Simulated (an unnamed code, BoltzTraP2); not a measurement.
# Strain and the band edges of LiTlCl2 (invented, alpha-NaFeO2 type)

Wanted: volume and shear deformation potentials of LiTlCl2 (invented, alpha-NaFeO2 type), with elastic constants from the same runs. The cell was relaxed beforehand at this level; its volume lies 9.8 % under that of the starting entry.

Main program and level: unnamed code; DFT PBEsol, scalar-relativistic, plane waves, PAW.

**1. Set-up**

It takes space group R-3m (No. 166, trigonal). Conventional cell: a = 3.864 Å, b = 3.864 Å, c = 21.264 Å, α = 90.00°, β = 90.00°, γ = 120.00°. Li has 6 Cl at 2.62 Å nearest. Nearest to Tl lie 6 Cl at 3.12 Å. Nearest to Cl lie 3 Li at 2.62 Å and 3 Tl at 3.12 Å. Farther neighbours and most contacts between anions are not listed.

**2. Tight relaxation**

The runs that follow take small differences, which need a base closer to rest than an ordinary relaxation gives.

Contents of input.yaml:

```yaml
crystal:
  lattice:
    - [1.9320438649, 1.1154660455, 7.0880249863]
    - [-1.9320438649, 1.1154660455, 7.0880249863]
    - [0.0, -2.230932091, 7.0880249863]
  atoms:
    - { symbol: Li, position: [1.0, 0.0, 0.0] }
    - { symbol: Tl, position: [0.5, 0.5, 0.5] }
    - { symbol: Cl, position: [0.2691433828, 0.2691433828, 0.2691433828] }
    - { symbol: Cl, position: [0.7308566172, 0.7308566172, 0.7308566172] }
kpoints:
  mp_grid: { grid: [9, 9, 9] }
hamiltonian:
  xc: pbesol
scf:
  occupations: { method: fixed }
output:
  forces: true
  stress: true
  eigenvalues: true
relax:
  adjacent_minimum: "off"
  f_tol: 0.001
  max_steps: 60
  cell: { stress_tol: 0.01 }
```

Started as:

```sh
> dft run input.yaml --threads 2 --pin off --max-ram 5120MiB --backend cpu --events-out ev --progress --plain --runs-dir out
```

Numbers of over 12 decimals in the logs are rounded to 6 here.

Log:

```text
[...]
cell:  # Å, volume = 91.6499 Å³
    - [1.931830, 1.115343, 7.089299]
    - [-1.931830, 1.115343, 7.089299]
    - [0, -2.230685, 7.089299]
  atoms:
    - { symbol: Li, position: [1.0, 5.551115123125783e-17, 0.0] }
    - { symbol: Tl, position: [0.5, 0.5, 0.5] }
    - { symbol: Cl, position: [0.269124, 0.269124, 0.269124] }
    - { symbol: Cl, position: [0.730876, 0.730876, 0.730876] }
[key lines of the parts left out:]
SCF converged after 7 iterations
Free energy (F): -13625.611930 eV
Fermi energy:    4.155880 eV
P = ⅓ Tr σ = -0.0008 GPa (-0.008 kbar)
```

Elapsed: 13 s, on 2 threads of Intel Xeon Platinum 8375C at 2.90GHz (Ice Lake), shared host; peak memory 0.52 GiB; 26 s of CPU time.

Little changed from the start: no atom moved by 0.005 Å and no cell edge by 0.1 %.

This step gave:

```yaml
free_energy: -13625.6119 eV
pressure: -8.26e-4 GPa
energy_per_atom: -3406.4030 eV
volume_per_atom: 22.91 Å³
vbm_k: 0.4444, 0.4444, 0.4444
cbm_k: 0, 0.4444, 0.4444
gap_on_the_ground_state_mesh: 2.173 eV
direct_gap_on_the_ground_state_mesh: 3.329 eV
```

**3. Curvature at the band edges**

Central differences along 13 directions give the curvature at each extremum. Two step lengths are used, which the caption names.

Contents of input.yaml:

```yaml
crystal:
  lattice:
    - [1.9318301906, 1.1153426806, 7.0892986325]
    - [-1.9318301906, 1.1153426806, 7.0892986325]
    - [0.0, -2.2306853611, 7.0892986325]
  atoms:
    - { symbol: Li, position: [1.0, 0.0, 0.0] }
    - { symbol: Tl, position: [0.5, 0.5, 0.5] }
    - { symbol: Cl, position: [0.2691235704, 0.2691235704, 0.2691235704] }
    - { symbol: Cl, position: [0.7308764296, 0.7308764296, 0.7308764296] }
kpoints:
  mp_grid: { grid: [9, 9, 9] }
hamiltonian:
  xc: pbesol
scf:
  occupations: { method: gaussian, width: 0.01 }
  n_extra_bands: 10
output:
  eigenvalues: true
  eigenstates:
    kpoints:
      - [0.0, -0.5, -0.5]
      - [0.002459683, -0.502459683, -0.5]
      - [0.001420098, -0.498579902, -0.502840197]
      - [0.009026375, -0.490973625, -0.490973625]
      - [0.002743419, -0.500735097, -0.502008322]
      - [0.000735097, -0.502743419, -0.497991678]
      - [0.008121869, -0.495356647, -0.493617389]
      - [-0.004643353, -0.508121869, -0.506382611]
      [... 151 more points cut here ...]
checkpoint:
  read: start.run
  write: ck
  compress: false
  write_wavefunctions: false
  write_every: 100000
```

Log:

```text
Warning: checkpoint.read: basis.xc_grid differs: saved 2, current 1 (points along each axis for each point of the dense box; where the key is left out runs that use forces, runs that use the stress, dielectric runs by a finite field, finite-displacement phonons, runs of phonons.displacement_patterns under a GGA or a meta-GGA, phonons by method: dfpt, dielectric runs by the response, runs on support functions, runs on [...]
[...]
--- Band table (eV; the first three rows and the last of 85) ---
  k-point 0: bands = [... 11 lower, 2.7248, 2.7248, 2.8561, 2.8561, 8.2937, 11.0063, 11.2471, 11.2471, ... 6 higher]
  k-point 1: bands = [... 11 lower, 2.6324, 2.6794, 2.8401, 3.2804, 8.5634, 10.3520, 11.2322, 11.3835, ... 6 higher]
  k-point 2: bands = [... 11 lower, 2.4500, 2.6042, 2.7565, 3.5797, 8.7941, 9.0293, 11.0180, 11.7456, ... 6 higher]
  k-point 84: bands = [... 11 lower, 2.5479, 2.6825, 2.9291, 4.0951, 8.1234, 10.5894, 10.6702, 11.5012, ... 6 higher]
[key lines of the parts left out:]
SCF converged after 3 iterations
Free energy (F): -13625.611934 eV
Fermi energy:    5.242510 eV
```

The job ended after 7.5 s (2 threads; peak memory 0.5 GiB; 15 s of CPU time).

Numbers from this step:

- gap: 2.034 eV
- least direct gap at the extrema: 3.445 eV

Principal masses from central differences at 0.008 and 0.03 1/Å; none where several bands meet, where no mass tensor could be fitted or where the gap at the point is too small for a parabola. Band extrema:

```
      band       point    k1      k2       k3  valleys in the zone  degeneracy  E - E_VBM (eV)  direct gap there (eV)  m1 (m_e)  m2 (m_e)  m3 (m_e)  DOS mass of one valley (m_e)  conductivity mass (m_e)  non-parabolicity (1/eV)
conduction           F     0    -0.5     -0.5                    3           1           2.034                  3.445     0.291     0.556     0.571                         0.452                    0.429                        -
   valence           T  -0.5    -0.5     -0.5                    1           1               0                  3.573     0.281      1.95      1.95                          1.02                    0.654                        -
   valence  Γ-S_0 0.62     0  0.2131  -0.2131                    6           1         -0.4065                  3.605      0.48      1.27      1.42                         0.953                    0.839                        -
```

The refined gap is 2.034 eV, 139 meV under the value on the ground-state mesh, which misses an extremum. Spin–orbit coupling is left out, and with these heavy atoms it can move the edges and change the masses.

**4. Strained cell: uniform, +0.5 %**

Uniform scaling of the cell gives the volume potentials and the stiffness against it.

The cell differs from the one that the last finished run ended in (a 7.432 → 7.469 Å, b 7.432 → 7.469 Å, c 7.432 → 7.469 Å).

Contents of input.yaml:

```yaml
crystal:
  lattice:
    - [1.9414893415, 1.120919394, 7.1247451257]
    - [-1.9414893415, 1.120919394, 7.1247451257]
    - [0.0, -2.2418387879, 7.1247451257]
  atoms:
    - { symbol: Li, position: [1.0, 0.0, 0.0] }
    - { symbol: Tl, position: [0.5, 0.5, 0.5] }
    - { symbol: Cl, position: [0.2691235704, 0.2691235704, 0.2691235704] }
    - { symbol: Cl, position: [0.7308764296, 0.7308764296, 0.7308764296] }
kpoints:
  mp_grid: { grid: [6, 6, 6] }
hamiltonian:
  xc: pbesol
scf:
  occupations: { method: gaussian, width: 0.01 }
  n_extra_bands: 7
output:
  forces: true
  stress: true
  eigenvalues: true
  eigenstates:
    kpoints: [[0.0, 0.5, 0.5], [0.5, 0.0, 0.5], [0.5, 0.5, 0.0], [0.5, 0.5, 0.5]]
  write_potential: true
  volumetric_format: npy
relax:
  adjacent_minimum: "off"
  f_tol: 0.002
  max_steps: 30
```

Log:

```text
[...]
--- Relaxed structure (3 steps of the walk, 3 accepted, 0 SCFs on fresh bases) ---
  F+E_penalty+E_count = -13625.61005172 eV   max|allowed force component| = 1.756e-5 eV/Å
  atoms:
    - { symbol: Li, position: [1.000000, -5.551115123125783e-17, 0.0] }
    - { symbol: Tl, position: [0.500000, 0.500000, 0.500000] }
    - { symbol: Cl, position: [0.268897, 0.268897, 0.268897] }
    - { symbol: Cl, position: [0.731103, 0.731103, 0.731103] }
[key lines of the parts left out:]
SCF converged after 4 iterations
Free energy (F): -13625.610052 eV
Fermi energy:    5.048160 eV
P = ⅓ Tr σ = -0.4068 GPa (-4.068 kbar)
```

It took 6.5 s on 2 threads; peak memory 0.45 GiB; 12 s of CPU time.

Hardly anything moved in the relaxation; the energy changed by under 0.2 meV an atom.

From the run's Fermi level; bands 1 to 15 are filled. Levels at the listed points:

```
 k1   k2   k3  band 13 (eV)  band 14 (eV)  band 15 (eV)  band 16 (eV)  band 17 (eV)  band 18 (eV)
  0  0.5  0.5        -2.715        -2.433        -2.411         1.041         4.374         4.744
0.5    0  0.5        -2.715        -2.433        -2.411         1.041         4.374         4.744
0.5  0.5    0        -2.715        -2.433        -2.411         1.041         4.374         4.744
0.5  0.5  0.5        -2.257        -2.257        -1.041         2.528         5.076         6.495
```

The pressure is -0.41 GPa.

**5. Strained cell: uniform, -0.5 %**

The same strain reversed: the difference of the two runs gives the linear term.

The cell differs from the one that the last finished run ended in (a 7.469 → 7.395 Å, b 7.469 → 7.395 Å, c 7.469 → 7.395 Å).

Changes to input.yaml since step 4:

```diff
@@ -2,5 +2,5 @@
   lattice:
-    - [1.9414893415, 1.120919394, 7.1247451257]
-    - [-1.9414893415, 1.120919394, 7.1247451257]
-    - [0.0, -2.2418387879, 7.1247451257]
+    - [1.9221710396, 1.1097659672, 7.0538521393]
+    - [-1.9221710396, 1.1097659672, 7.0538521393]
+    - [0.0, -2.2195319343, 7.0538521393]
   atoms:
```

Log:

```text
[...]
Crystal: 4 atoms, lattice volume = 90.282 Å³
Basis set: ecut = 420 eV, 1745 PW (Γ), FFT grids on a1−a2, a2, −a2+a3, exchange–correlation on 54×100×54 points (8 copies of the dense FFT grid, shifted against one another)
Bands: 22, of which v1, the nominal top of the filled ones, is band 15 counted from 1 (14 counted from 0)
Symmetry: 12 space group operations
[...]
--- Relaxed structure (3 steps of the walk, 3 accepted, 0 SCFs on fresh bases) ---
  F+E_penalty+E_count = -13625.60998839 eV   max|allowed force component| = 2.210e-5 eV/Å
  atoms:
    - { symbol: Li, position: [1.000000, -5.551115123125783e-17, -5.551115123125783e-17] }
    - { symbol: Tl, position: [0.500000, 0.500000, 0.500000] }
    - { symbol: Cl, position: [0.269351, 0.269351, 0.269351] }
    - { symbol: Cl, position: [0.730649, 0.730649, 0.730649] }
[key lines of the parts left out:]
SCF converged after 4 iterations
Free energy (F): -13625.609988 eV
Fermi energy:    5.366250 eV
P = ⅓ Tr σ = 0.4392 GPa (4.392 kbar)
```

Elapsed: 6 s, on 2 threads; peak memory 0.45 GiB.

Hardly anything moved in the relaxation; the energy changed by under 0.2 meV an atom.

From the run's Fermi level; bands 1 to 15 are filled. Levels at the listed points:

```
 k1   k2   k3  band 13 (eV)  band 14 (eV)  band 15 (eV)  band 16 (eV)  band 17 (eV)  band 18 (eV)
  0  0.5  0.5        -2.739        -2.453        -2.445        0.9925         4.411         4.789
0.5    0  0.5        -2.739        -2.453        -2.445        0.9925         4.411         4.789
0.5  0.5    0        -2.739        -2.453        -2.445        0.9925         4.411         4.789
0.5  0.5  0.5        -2.288        -2.288       -0.9925         2.585         5.059          6.62
```

The pressure is 0.44 GPa.

**6. Strained cell: along x, +0.5 %**

A stretch along x gives the potentials and stresses for that axis.

Changes to input.yaml since step 5:

```diff
@@ -2,5 +2,5 @@
   lattice:
-    - [1.9221710396, 1.1097659672, 7.0538521393]
-    - [-1.9221710396, 1.1097659672, 7.0538521393]
-    - [0.0, -2.2195319343, 7.0538521393]
+    - [1.9414893415, 1.1153426806, 7.0892986325]
+    - [-1.9414893415, 1.1153426806, 7.0892986325]
+    - [0.0, -2.2306853611, 7.0892986325]
   atoms:
```

Log:

```text
[...]
Crystal: 4 atoms, lattice volume = 92.108 Å³
Basis set: ecut = 420 eV, 1813 PW (Γ), FFT grids on a1−a2, a2, −a2+a3, exchange–correlation on 54×100×54 points (8 copies of the dense FFT grid, shifted against one another)
Bands: 22, of which v1, the nominal top of the filled ones, is band 15 counted from 1 (14 counted from 0)
Symmetry: 4 space group operations
[...]
--- Relaxed structure (3 steps of the walk, 3 accepted, 0 SCFs on fresh bases) ---
  F+E_penalty+E_count = -13625.61161033 eV   max|allowed force component| = 6.614e-4 eV/Å
  atoms:
    - { symbol: Li, position: [1.0, 1.1102230246251565e-16, 5.551115123125783e-17] }
    - { symbol: Tl, position: [0.5, 0.5, 0.500000] }
    - { symbol: Cl, position: [0.268422, 0.268422, 0.270337] }
    - { symbol: Cl, position: [0.731578, 0.731578, 0.729663] }
[key lines of the parts left out:]
SCF converged after 4 iterations
Free energy (F): -13625.611610 eV
Fermi energy:    5.160246 eV
P = ⅓ Tr σ = -0.1188 GPa (-1.188 kbar)
```

Wall time 11 s (2 threads); peak memory 0.49 GiB; 21 s of CPU time.

Hardly anything moved in the relaxation; the energy changed by under 0.2 meV an atom.

From the run's Fermi level; bands 1 to 15 are filled. Levels at the listed points:

```
 k1   k2   k3  band 13 (eV)  band 14 (eV)  band 15 (eV)  band 16 (eV)  band 17 (eV)  band 18 (eV)
  0  0.5  0.5        -2.722        -2.449        -2.427         1.034         4.388         4.771
0.5    0  0.5        -2.722        -2.449        -2.427         1.034         4.388         4.771
0.5  0.5    0        -2.731        -2.442        -2.438         1.026          4.37         4.707
0.5  0.5  0.5        -2.282        -2.278        -1.026         2.537         5.059         6.493
```

**7. Strained cell: along x, -0.5 %**

The same strain reversed: the difference of the two runs gives the linear term.

Changes to input.yaml since step 6:

```diff
@@ -2,4 +2,4 @@
   lattice:
-    - [1.9414893415, 1.1153426806, 7.0892986325]
-    - [-1.9414893415, 1.1153426806, 7.0892986325]
+    - [1.9221710396, 1.1153426806, 7.0892986325]
+    - [-1.9221710396, 1.1153426806, 7.0892986325]
     - [0.0, -2.2306853611, 7.0892986325]
```

Log:

```text
[...]
Crystal: 4 atoms, lattice volume = 91.192 Å³
Basis set: ecut = 420 eV, 1777 PW (Γ), FFT grids on a1−a2, a2, −a2+a3, exchange–correlation on 54×100×54 points (8 copies of the dense FFT grid, shifted against one another)
Bands: 22, of which v1, the nominal top of the filled ones, is band 15 counted from 1 (14 counted from 0)
Symmetry: 4 space group operations
[...]
--- Relaxed structure (3 steps of the walk, 3 accepted, 0 SCFs on fresh bases) ---
  F+E_penalty+E_count = -13625.61160400 eV   max|allowed force component| = 8.568e-4 eV/Å
  atoms:
    - { symbol: Li, position: [1.0, -5.551115123125783e-17, 5.551115123125783e-17] }
    - { symbol: Tl, position: [0.500000, 0.500000, 0.500000] }
    - { symbol: Cl, position: [0.269793, 0.269793, 0.267985] }
    - { symbol: Cl, position: [0.730207, 0.730207, 0.732015] }
[key lines of the parts left out:]
SCF converged after 4 iterations
Free energy (F): -13625.611604 eV
Fermi energy:    5.246600 eV
P = ⅓ Tr σ = 0.1221 GPa (1.221 kbar)
```

Wall time 11 s (2 threads); peak memory 0.49 GiB.

Hardly anything moved in the relaxation; the energy changed by under 0.2 meV an atom.

From the run's Fermi level; bands 1 to 15 are filled. Levels at the listed points:

```
 k1   k2   k3  band 13 (eV)  band 14 (eV)  band 15 (eV)  band 16 (eV)  band 17 (eV)  band 18 (eV)
  0  0.5  0.5        -2.728        -2.433        -2.424         1.004         4.403         4.768
0.5    0  0.5        -2.728        -2.433        -2.424         1.004         4.403         4.768
0.5  0.5    0         -2.72        -2.443        -2.409         1.012          4.42         4.832
0.5  0.5  0.5        -2.262        -2.258        -1.004          2.58         5.081         6.579
```

**8. Strained cell: along z, +0.5 %**

A stretch along z gives the potentials and stresses for that axis.

The cell differs from the one that the last finished run ended in (a 7.429 → 7.466 Å, b 7.429 → 7.466 Å, c 7.432 → 7.466 Å).

Changes to input.yaml since step 7:

```diff
@@ -2,5 +2,5 @@
   lattice:
-    - [1.9221710396, 1.1153426806, 7.0892986325]
-    - [-1.9221710396, 1.1153426806, 7.0892986325]
-    - [0.0, -2.2306853611, 7.0892986325]
+    - [1.9318301906, 1.1153426806, 7.1247451257]
+    - [-1.9318301906, 1.1153426806, 7.1247451257]
+    - [0.0, -2.2306853611, 7.1247451257]
   atoms:
```

Log:

```text
[...]
Crystal: 4 atoms, lattice volume = 92.108 Å³
Basis set: ecut = 420 eV, 1811 PW (Γ), FFT grids on a1−a2, a2, −a2+a3, exchange–correlation on 54×100×54 points (8 copies of the dense FFT grid, shifted against one another)
Bands: 22, of which v1, the nominal top of the filled ones, is band 15 counted from 1 (14 counted from 0)
Symmetry: 12 space group operations
[...]
--- Relaxed structure (3 steps of the walk, 3 accepted, 0 SCFs on fresh bases) ---
  F+E_penalty+E_count = -13625.61138678 eV   max|allowed force component| = 7.592e-6 eV/Å
  atoms:
    - { symbol: Li, position: [1.0, 0.0, 0.0] }
    - { symbol: Tl, position: [0.500000, 0.500000, 0.500000] }
    - { symbol: Cl, position: [0.269014, 0.269014, 0.269014] }
    - { symbol: Cl, position: [0.730986, 0.730986, 0.730986] }
[key lines of the parts left out:]
SCF converged after 4 iterations
Free energy (F): -13625.611387 eV
Fermi energy:    5.132164 eV
P = ⅓ Tr σ = -0.1776 GPa (-1.776 kbar)
```

Elapsed: 6 s, on 2 threads; peak memory 0.46 GiB; 11 s of CPU time.

From the run's Fermi level; bands 1 to 15 are filled. Levels at the listed points:

```
 k1   k2   k3  band 13 (eV)  band 14 (eV)  band 15 (eV)  band 16 (eV)  band 17 (eV)  band 18 (eV)
  0  0.5  0.5        -2.715        -2.422        -2.397         1.018         4.402         4.785
0.5    0  0.5        -2.715        -2.422        -2.397         1.018         4.402         4.785
0.5  0.5    0        -2.715        -2.422        -2.397         1.018         4.402         4.785
0.5  0.5  0.5        -2.236        -2.236        -1.018         2.572         5.099         6.583
```

(Part 1 of 2 ends here.)

[Launcher and loader lines and one remark on files are left out of these logs.]

[Logs are printed without paths, hosts, clocks, repeated set-up lines and the standing remarks that a program may print on its own settings, such as how far it seeks lower states.]

[Hosts, paths, dates, database ids (printed as entryN), source tags and the programs' standing remarks are cut or masked in the printed files.]
